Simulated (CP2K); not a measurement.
Consider pyrrole monohydrate at its PBE geometry (Å).

```xyz
13

C     0.0433    2.1049    0.1879
C     1.1547    1.5440    0.8819
C     1.0825    0.1675    0.7325
N    -0.0319   -0.1163   -0.0219
C    -0.6723    1.0531   -0.3629
O    -0.9380   -2.7509   -0.8343
H    -0.2084    3.1568    0.1018
H     1.9219    2.0823    1.4283
H     1.7273   -0.6245    1.0956
H    -0.3357   -1.0512   -0.2958
H    -1.5769    1.0399   -0.9599
H    -1.5075   -3.3571   -0.3337
H    -0.6590   -3.2485   -1.6196
```

Method: CP2K XAS_TDP, all-electron GAPW, PBEh(45%), aug-cc-pVDZ, TDA, no relativity.

**Question.** Where do the N K-edge lines lie, and how strong are they?

Leading lines: N4 397.94 eV. The leading line of an atom is its first one with 35 % of the strongest within 2.5 eV of its lowest line over the strength cut. 

The first six lines of each atom with a strength over 0.0015:

| atom | energy (eV) | states | strength, one atom |
| --- | --- | --- | --- |
| N4 (bonded to 2 C and H, gives 1 H bond) | 397.94 | 1 | 0.0359 |
|  | 398.92 | 1 | 0.0035 |
|  | 401.45 | 1 | 0.0057 |
|  | 402.22 | 1 | 0.0047 |
|  | 402.46 | 1 | 0.0055 |
|  | 402.60 | 2 | 0.0078 |

Lines are vertical, at one geometry, with no vibrational structure. Without a correction of the core level, line positions, and the gaps between valence and Rydberg lines, follow the share of exact exchange. At this level such K lines come out 3 to 6 eV under measured ones. These values hold no scalar relativity, about 0.2 eV for N 1s. Rydberg lines, and the discretised continuum above threshold, depend on the basis and the box. This is one low-energy arrangement of the cluster, relaxed without a dispersion correction; others exist.

The run (CP2K, core-level spectrum, PBEh(45%), all-electron, C4H7NO, 13 atoms, basis aug-cc-pVDZ) took 85 s on 2 threads of Arm Neoverse V2, shared host.

[Banner, clock and machine lines of the logs are left out without a mark of their own.]

[Logs are printed without paths, hosts, clocks, repeated set-up lines and the standing remarks that a program may print on its own settings, such as how far it seeks lower states.]

[Hosts, paths, dates, database ids (printed as entryN), source tags and the programs' standing remarks are cut or masked in the printed files.]
